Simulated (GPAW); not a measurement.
# C2 in line between two Ni chains: current against bias, fitted and tested on a withheld row

System: C2 in line between two Ni chains, 16 Ni and 2 C in the cell. Cell as run: a = 9.000, b = 9.000, c = 36.965 Å, angles 90.0, 90.0, 90.0°, 18 atoms. From the study “Geometry or basis: what sets the conductance of C2 in line between two Ni chains”.

Method: GPAW LCAO, PAW setups; relaxation of the junction within the symmetry of its start, lead ends held; GPAW LCAO, PAW setups; Landauer transmission from Green's functions with principal layers (ASE), zero bias (GPAW 26.7.0). Settings shared by all rows: DZP basis, PBE, grid spacing 0.18 Å, smearing width 0.1 eV, energies (-2, 2, 0.025) eV, broadening 0.0001 eV, 1×1×2 SCF mesh, 11 k-points along the leads, period 10.8 Å, temperature 300 K, collinear spin, starting moments on Ni, summing to 16 μB. The leads kept an estimated spacing and the cell its length, so the junction may be under some tension or compression. The geometry comes from the orbital basis, which tends to overbind, and kept the symmetry of the start, so a structure of lower symmetry may lie lower. The currents use the zero-bias T(E) throughout, which holds only while the bias is small against the distance to the nearest feature. One magnetic start was tried; another order may lie lower.

Current through one cell, from the zero-bias transmission. not self-consistent under bias; the bias window is split evenly.

Computed values, one withheld:

| bias (V) | current (μA) |
| --- | --- |
| 0.1 | 9.0 |
| 0.2 | 18.0 |
| 0.5 | 45.1 |
| 1 | ? |
| 1.5 | 133.3 |
| 2 | 172.8 |

Q: Fit the rows given and predict the current at bias = 1 V.

**Law.** With a transmission fixed at zero bias and a window split evenly, the current is odd in the bias: the first term is the conductance and the next ones follow the change of the transmission across the window. In symbols, I = c1 V + c3 V³ + c5 V⁵, with current in μA.

**Fit.** Least squares on 5 rows gives c1 = 90.2, c3 = -0.13193 and c5 = -0.20453.

| bias (V) | computed | fit | computed − fit |
| --- | --- | --- | --- |
| 0.1 | 9.0 | 9.02 | -0.02 |
| 0.2 | 18.0 | 18.04 | -0.04 |
| 0.5 | 45.1 | 45.08 | 0.02 |
| 1.5 | 133.3 | 133.30 | 0.00 |
| 2 | 172.8 | 172.80 | 0.00 |

In this fit the linear term is a conductance of 1.16 G₀ (G₀ = 77.48 μS).

**Prediction.** At bias = 1 V the law predicts 89.86 μA. The computed value is 92.3 μA, 2.44 above the prediction (2.7 % of it). The row lies between fitted rows, so this is an interpolation. The miss is 110 times the rms residual of the fit, 0.02.

Measured cost: 17 min on 1 thread of Arm Neoverse V2, shared host (GPAW, transmission, PBE, LCAO, spin-polarised, Ni8C, 18 atoms, k-mesh 1×1×2, basis dzp, transverse mesh 1×1).

[Hosts, paths, dates, database ids (printed as entryN), source tags and the programs' standing remarks are cut or masked in the printed files.]
